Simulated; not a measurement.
**Is AgBRu3 (Ru3AgB antiperovskite) a stable metal?**

Question: is the lattice of AgBRu3 (Ru3AgB antiperovskite) stable, and if so, what are its coupling constant and resistivity?

Program: an electronic-structure code. Level of theory: DFT PBE, scalar-relativistic, plane waves, PAW. Results are calculated unless marked as measured.

Report form: the programs' logs are mostly left out.

The structure was built from a prototype and need not be the compound's stable phase.

## 1. The starting structure

It takes space group Pm-3m (No. 221, cubic). The conventional cell has a = 3.949 Å, b = 3.949 Å, c = 3.949 Å, α = 90.00°, β = 90.00°, γ = 90.00°. Nearest to Ag lie 12 Ru at 2.79 Å. Nearest to Ru lie 2 B at 1.97 Å and 8 Ru at 2.79 Å and 4 Ag at 2.79 Å. Nearest to B lie 6 Ru at 1.97 Å. Farther neighbours are not listed.

## 2. Rough relaxation

The start is far from rest, so a relaxation with loose thresholds does the first part.

The input, input.yaml:

```yaml
crystal:
  lattice:
    - [3.94948, 0.0, 0.0]
    - [0.0, 3.94948, 0.0]
    - [0.0, 0.0, 3.94948]
  atoms:
    - { symbol: Ag, position: [0.0, 0.0, 0.0] }
    - { symbol: Ru, position: [0.5, 0.5, 0.0] }
    - { symbol: Ru, position: [0.5, 0.0, 0.5] }
    - { symbol: Ru, position: [0.0, 0.5, 0.5] }
    - { symbol: B, position: [0.5, 0.5, 0.5] }
kpoints:
  mp_grid: { grid: [6, 6, 6] }
hamiltonian:
  xc: pbe
scf:
  occupations: { method: gaussian, width: 0.1 }
output:
  forces: true
  stress: true
  eigenvalues: true
relax:
  adjacent_minimum: "off"
  f_tol: 0.05
  max_steps: 80
  cell: { stress_tol: 0.5 }
```

Command:

```sh
$ dft run input.yaml --threads 4 --pin off --max-ram 16384MiB --backend cpu --events-out ev --progress --plain --runs-dir out
```

The job ended after 5.3 s (4 threads of Arm Neoverse V1, shared host; peak memory 0.41 GiB; 19 s of CPU time).

Step by step:

| step | energy less that of the first step (eV) | largest force component (eV/Å) | pressure (GPa) | volume (Å³) |
| --- | --- | --- | --- | --- |
| 1 | 0.0000 | 0.0000 | 30.44 | 61.61 |
| 2 | -0.5987 | 0.0000 | -3.13 | 69.85 |
| 3 | -0.6093 | 0.0000 | -0.60 | 68.99 |
| 4 | -0.6098 | 0.0000 | 0.02 | 68.79 |
| 5* | -0.6153 | 0.0000 | 0.07 | 68.79 |

Relaxation steps marked * repeat the geometry before them on a plane-wave basis chosen anew for their cell, so energy and pressure can jump there.

Forces are held to the 48 operations that the run works with; a distortion that breaks them can't arise in this run.

```
conventional cell, symmetrised  before  after   change
                         a (Å)   3.949  4.097   +3.7 %
                         b (Å)   3.949  4.097   +3.7 %
                         c (Å)   3.949  4.097   +3.7 %
              volume (Å³/atom)   12.32  13.76  +11.7 %
```

Numbers from this step:

| Quantity | Value |
| --- | --- |
| pressure | 0.06543 GPa |
| volume per atom | 13.76 Å³/atom |
| metallic on mesh | yes |
| gap on the k-mesh | 0 eV |

The largest force is now zero by symmetry and the largest stress component 0.065 GPa.

## 3. Relaxation

Lattice constant and positions set the bands and the force constants, so the cell is relaxed first.

input.yaml, the sections that differ from step 2:

```yaml
crystal:
  lattice:
    - [4.0973685939, 0.0, 0.0]
    - [0.0, 4.0973685939, 0.0]
    - [0.0, 0.0, 4.0973685939]
  atoms:
    - { symbol: Ag, position: [0.0, 0.0, 0.0] }
    - { symbol: Ru, position: [0.5, 0.5, 0.0] }
    - { symbol: Ru, position: [0.5, 0.0, 0.5] }
    - { symbol: Ru, position: [0.0, 0.5, 0.5] }
    - { symbol: B, position: [0.5, 0.5, 0.5] }
relax:
  adjacent_minimum: "off"
  f_tol: 0.005
  max_steps: 80
  cell: { stress_tol: 0.05 }
# kpoints, hamiltonian, scf, output: as in step 2
```

The job ended after 3.3 s (4 threads; peak memory 0.42 GiB).

Little changed from the start: no atom moved by 0.005 Å and no cell edge by 0.1 %.

Numbers from this step:

```yaml
pressure: -0.02150 GPa
```

The largest force is now zero by symmetry and the largest stress component 0.021 GPa, small enough for phonons.

## 4. Lattice stability: q 2×2×2, k 4×4×4

Couplings are defined for a stable lattice alone, so phonons come first.

The input, input.yaml:

```yaml
crystal:
  lattice:
    - [4.0979300747, 0.0, 0.0]
    - [0.0, 4.0979300747, 0.0]
    - [0.0, 0.0, 4.0979300747]
  atoms:
    - { symbol: Ag, position: [0.0, 0.0, 0.0] }
    - { symbol: Ru, position: [0.5, 0.5, 0.0] }
    - { symbol: Ru, position: [0.5, 0.0, 0.5] }
    - { symbol: Ru, position: [0.0, 0.5, 0.5] }
    - { symbol: B, position: [0.5, 0.5, 0.5] }
kpoints:
  mp_grid: { grid: [4, 4, 4] }
hamiltonian:
  xc: pbe
scf:
  occupations: { method: methfessel_paxton, width: 0.2 }
output:
  eigenvalues: true
phonons:
  method: dfpt
  qmesh: [2, 2, 2]
  temperatures: { t_max: 1000, t_step: 50 }
  qpath:
    path:
      - [[0.0, 0.0, 0.0], [0.0, 0.5, 0.0], [0.5, 0.5, 0.0], [0.0, 0.0, 0.0], [0.5, 0.5, 0.5], [0.0, 0.5, 0.0]]
      - [[0.5, 0.5, 0.5], [0.5, 0.5, 0.0]]
    npoints: 10
```

Elapsed: 89 s, on 4 threads; peak memory 0.64 GiB; 5.6 min of CPU time.

This step gave:

* share of imaginary modes in the plain interpolation between solved wavevectors: 5.00e-4
* highest frequency, solved or plainly interpolated: 719.5 cm⁻¹

Solved on the 2×2×2 mesh alone; all other wavevectors are interpolated. Phonon branches along the path, in cm⁻¹:

```
    point  branch 1  branch 2  branch 3  branch 4  branch 12  branch 13  branch 14  branch 15
        Γ       -10       -10       -10         0        159        621        621        621
  halfway        20        20        45        45        176        613        613        651
        X        26        26        67        67        240        606        606        683
  halfway        45        82        86        91        240        601        648        689
        M        50        86        94        94        255        597        694        694
  halfway        40        62        74        82        193        607        650        650
        Γ       -10       -10       -10         0        159        621        621        621
  halfway        72        72        91       100        210        651        651        652
        R        50        50        50        93        277        720        720        720
  halfway        76        82        94        99        246        652        653        698
        X        26        26        67        67        240        606        606        683
jump to R        50        50        50        93        277        720        720        720
  halfway        73        73        90        93        262        656        707        707
        M        50        86        94        94        255        597        694        694
```

Among the solved wavevectors the lowest mode, translations apart, is -10.5 cm⁻¹, imaginary.

## 5. Phonons by linear response: q 2×2×2, k 6×6×6

An imaginary mode on so few k-points may come from the sampling, so the phonons are repeated with another k mesh.

input.yaml: that of step 4 with these lines changed.

```diff
@@ -12,3 +12,3 @@
 kpoints:
-  mp_grid: { grid: [4, 4, 4] }
+  mp_grid: { grid: [6, 6, 6] }
 hamiltonian:
```

It took 3.1 min on 4 threads; peak memory 0.87 GiB.

Numbers from this step:

```yaml
share_of_imaginary_modes_in_the_plain_interpolation_between_solved_wavevectors: 0.0371
highest_frequency_solved_or_plainly_interpolated: 702.3 cm⁻¹
```

Solved on the 2×2×2 mesh alone; all other wavevectors are interpolated. Phonon branches along the path, in cm⁻¹:

```
    point  branch 1  branch 2  branch 3  branch 4  branch 12  branch 13  branch 14  branch 15
        Γ       -75       -75       -75       -25        156        594        594        594
  halfway       -74       -74        31        31        171        596        596        625
        X       -76       -76        53        53        235        597        597        659
  halfway       -30        60        64        85        234        597        640        673
        M        51        57        59        84        249        597        686        686
  halfway       -52        41        64        66        185        596        633        633
        Γ       -75       -75       -75       -25        156        594        594        594
  halfway        46        46        83        84        204        638        638        639
        R        37        37        37        92        276        702        702        702
  halfway        54        62        80        89        241        644        644        684
        X       -76       -76        53        53        235        597        597        659
jump to R        37        37        37        92        276        702        702        702
  halfway        42        64        64        77        259        648        694        694
        M        51        57        59        84        249        597        686        686
```

Lowest modes at the softest wavevector of the mesh. Modes at q = (0.500, 0.000, 0.000), with each element's share of the kinetic energy (negative means imaginary):

```
mode  frequency (cm⁻¹)  Ag %  Ru %  B %
   1             -75.8     0    90   10
   2             -75.8     0    90   10
   3              53.0     0    95    5
   4              53.0     0    95    5
   5              74.9    26    74    0
   6              74.9    26    74    0
```

Displacements in mode 2 (-75.8 cm⁻¹), the largest set to 1, in the home cell:
```
Ag1  0.00  0.00  0.00
Ru2  0.00 -0.66 -0.22
Ru3  0.00  0.73  0.19
Ru4  0.00  0.00  0.00
B5   0.00  1.00 -0.30
```

Displacements in mode 5 (74.9 cm⁻¹), the largest set to 1, in the home cell:
```
Ag1  0.00  0.57 -0.02
Ru2  0.00  0.00  0.00
Ru3  0.00  0.00  0.00
Ru4  0.00  1.00 -0.04
B5   0.00  0.00  0.00
```

The modes has structure finer than the step of the table below, so its rows give means over 20 cm⁻¹, whole bins alone (the curve runs from -85.7 to 731 cm⁻¹). Peaks (cm⁻¹: height): Ag 58.2: 0.0146, 145.5: 0.0925; B 602.8: 0.0384, 633.6: 0.0246, 659.3: 0.0292; Ru 89.0: 0.102, 150.7: 0.0477, 232.9: 0.0202.

Phonopy on the run's constants, 13x13x13 mesh, Gaussian sigma 5.8 cm⁻¹. Modes against wavenumber; means over each step; values in 1/cm⁻¹/cell:

```
wavenumber (cm⁻¹)       Ag        B       Ru
              -60   3.6e-4   9.9e-4   0.0101
              -40   3.0e-4   6.9e-4  0.00730
              -20   3.2e-4   1.3e-4  0.00274
                0   4.5e-4   1.3e-4  0.00329
               20  0.00104   3.8e-4   0.0104
               40  0.00630   6.5e-4   0.0317
               60   0.0133  0.00108   0.0709
               80  0.00908   8.5e-4   0.0875
              100  0.00407  0.00108   0.0728
              120  0.00956  0.00100   0.0160
              140   0.0748   7.6e-4   0.0317
              160   0.0301   7.9e-4   0.0297
              180   2.9e-4   3.8e-4   0.0203
              200   1.0e-5   2.4e-4  0.00720
              220   2.0e-5   2.5e-4   0.0119
              240   2.3e-5   2.3e-4   0.0165
              260   8.5e-7   7.4e-5  0.00584
              280        0   4.3e-6   7.7e-4
              300        0        0   1.1e-6
              320        0        0        0
              340        0        0        0
              360        0        0        0
              380        0        0        0
              400        0        0        0
              420        0        0        0
              440        0        0        0
              460        0        0        0
              480        0        0        0
              500        0        0        0
              520        0        0        0
              540        0        0        0
              560        0        0        0
              580        0  0.00283   4.6e-4
              600        0   0.0309  0.00473
              620        0   0.0241  0.00260
              640        0   0.0220  0.00133
              660        0   0.0268   6.9e-4
              680        0   0.0257   2.4e-4
              700        0  0.00752   2.6e-5
              720        0   1.1e-4        0
```

No LO-TO term; unit eigenvectors of the mass-weighted matrix. The modes at Γ (shares of kinetic energy by element, %) (negative means imaginary):

```csv
mode,frequency (cm⁻¹),symmetry,Ag %,Ru %,B %
1,-75.2,T1u,3,86,11
2,-75.2,T1u,3,86,11
3,-75.2,T1u,3,86,11
4,-25.3,T2u,0,100,0
5,-25.3,T2u,0,100,0
6,-25.3,T2u,0,100,0
7,0.0,T1u,26,72,3
8,0.0,T1u,26,72,3
9,0.0,T1u,26,72,3
10,155.5,T1u,71,29,0
11,155.5,T1u,71,29,0
12,155.5,T1u,71,29,0
13,594.0,T1u,0,13,87
14,594.0,T1u,0,13,87
15,594.0,T1u,0,13,87
```

Displacements in mode 1 (-75.2 cm⁻¹), the largest set to 1:
```
Ag1  0.03 -0.11 -0.17
Ru2  0.06 -0.24  0.78
Ru3  0.06  0.53 -0.35
Ru4 -0.13 -0.24 -0.35
B5  -0.16  0.68  1.00
```

Displacements in mode 4 (-25.3 cm⁻¹), the largest set to 1:
```
Ag1  0.00  0.00  0.00
Ru2 -0.02  1.00  0.00
Ru3  0.02  0.00 -0.06
Ru4  0.00 -1.00  0.06
B5   0.00  0.00  0.00
```

Among the solved wavevectors the lowest mode, translations apart, is -75.8 cm⁻¹, imaginary.

## 6. Lattice stability: Fermi–Dirac smearing of 0.3 eV

The phonons are repeated on the same meshes with a wide Fermi–Dirac smearing, to see whether the soft mode comes from sharp features of the Fermi surface.

input.yaml: that of step 5 with these lines changed.

```diff
@@ -16,3 +16,3 @@
 scf:
-  occupations: { method: methfessel_paxton, width: 0.2 }
+  occupations: { method: fermi_dirac, width: 0.3 }
 output:
```

The job ended after 2.9 min (4 threads; peak memory 0.89 GiB; 11 min of CPU time).

Numbers from this step:

```yaml
share_of_imaginary_modes_in_the_plain_interpolation_between_solved_wavevectors: 0.0062
highest_frequency_solved_or_plainly_interpolated: 688.9 cm⁻¹
```

Solved on the 2×2×2 mesh alone; all other wavevectors are interpolated. The phonon branches at the labelled points (cm⁻¹):

```csv
point,branch 1,branch 2,branch 3,branch 4,branch 12,branch 13,branch 14,branch 15
Γ,-45,-45,-45,0,156,601,601,601
halfway,-27,-27,51,51,175,604,604,632
X,21,21,82,82,239,607,607,665
halfway,47,79,85,99,241,606,643,674
M,62,75,89,89,258,606,682,682
halfway,29,58,73,89,192,605,637,638
Γ,-45,-45,-45,0,156,601,601,601
halfway,63,63,96,100,208,640,640,642
R,47,47,47,83,275,689,689,689
halfway,69,79,86,98,245,644,644,680
X,21,21,82,82,239,607,607,665
jump to R,47,47,47,83,275,689,689,689
halfway,71,71,71,80,262,646,685,685
M,62,75,89,89,258,606,682,682
```

Among the solved wavevectors the lowest mode, translations apart, is -45.3 cm⁻¹, imaginary.

For the lowest on path, step 5 gave -75.8 cm⁻¹; this run, with occupations Fermi-Dirac and smearing width 0.3 eV, gives -45.3 cm⁻¹.

## 7. Results

```
phonon run of the rows without a label of their own : PBE, q 2×2×2, k 6×6×6
softest mode on the q mesh                          : -75.8 cm⁻¹ at q = (0.5, 0, 0)
highest frequency, solved or plainly interpolated   : 702 cm⁻¹
```

The lattice is dynamically unstable at this level: a mode at q = (0.5, 0, 0) is imaginary, 75.8i cm⁻¹, so no harmonic coupling constant or resistivity is defined for this structure. These meshes are coarse, and single modes of a metal can move by tens of cm⁻¹ with the k mesh. The phonon runs are not spin-polarised. The structure was built by hand as an ordered model, and its stability against other phases was not tested.

[Logs are printed without paths, hosts, clocks, repeated set-up lines and the standing remarks that a program may print on its own settings, such as how far it seeks lower states.]

[Hosts, paths, dates, database ids (printed as entryN), source tags and the programs' standing remarks are cut or masked in the printed files.]
